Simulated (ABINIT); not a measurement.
Computed results, one entry a study.

```json
{"subject": "AlBiTeSe2 (P4/mmm): zone-centre phonons", "lattice_ang": [[4.76, 0.0, 0.0], [0.0, 4.76, 0.0], [0.0, 0.0, 5.3863]], "atoms": [["Bi", 0.0, 0.0, 0.0], ["Al", 0.5, 0.5, 0.5], ["Se", 0.5, 0.0, 0.5], ["Se", 0.0, 0.5, 0.5], ["Te", 0.5, 0.5, 0.0]], "method": "DFT LDA, scalar-relativistic, plane waves, HGH norm-conserving pseudopotentials", "program": "ABINIT 10.8.3", "settings_of_one_run": "cutoff 26 Ha, 6×6×4 k-mesh, ecutsm 3 Ha, nonlocal form spherical harmonics, Gaussian occupations, smearing width 0.01 Ha, q point (0, 0, 0), tolvrs 1.00e-10", "notes": "The structure was built from a prototype and need not be the compound’s stable phase. The program’s warnings: Pseudopotential file pspxc: 1, not equal TO input ixc: 7 \n. Spin-orbit coupling is left out, which can matter for the heavy elements here. The HGH files keep few electrons and have no core correction, which is cheap but rough for Bi. In a metal the frequencies hang on the k mesh and the smearing, most of all near Kohn anomalies.", "results": {"space_group_after_relaxation": "P4/mmm", "volume_per_atom": "24.4 Å³", "highest_optical_zone_centre_mode_no_lo_to_term": "362.9 cm⁻¹", "lowest_optical_zone_centre_mode": "-93.1 cm⁻¹", "imaginary_optical_modes_at_the_zone_centre_no_q_mesh_in_this_session": "yes"}}
```

Wall times in the study that this comes from, which may hold more runs than are used here (ABINIT, LDA, AlBiTeSe2, 5 atoms), on shared hosts:

| run | k-mesh | cutoff | hardware | wall time |
| --- | --- | --- | --- | --- |
| single point | 4×4×4 | 26 Ha | 4 MPI ranks of Arm Neoverse V1 | 23 s |
| relax cell and atoms | 4×4×4 | 20.8 Ha | 4 MPI ranks of Arm Neoverse V1 | 2.3 min |
| relax cell and atoms | 6×6×4 | 26 Ha | 4 MPI ranks of Arm Neoverse V1 | 4.1 min |
| single point | 6×6×4 | 26 Ha | 4 MPI ranks of Arm Neoverse V1 | 46 s |
| zone-centre linear response | 6×6×4 | 26 Ha | 4 MPI ranks of Arm Neoverse V1 | 7.6 min |
| zone-centre analysis | 6×6×4 | 26 Ha | 1 thread of Arm Neoverse V1 | 0.5 s |

Each time is that of one step. Some steps read the files of earlier runs, which need not all be listed here.

[Host names and launcher messages were left out of these logs when they were recorded.]

[Logs are printed without paths, hosts, clocks, repeated set-up lines and the standing remarks that a program may print on its own settings, such as how far it seeks lower states.]

[Hosts, paths, dates, database ids (printed as entryN), source tags and the programs' standing remarks are cut or masked in the printed files.]
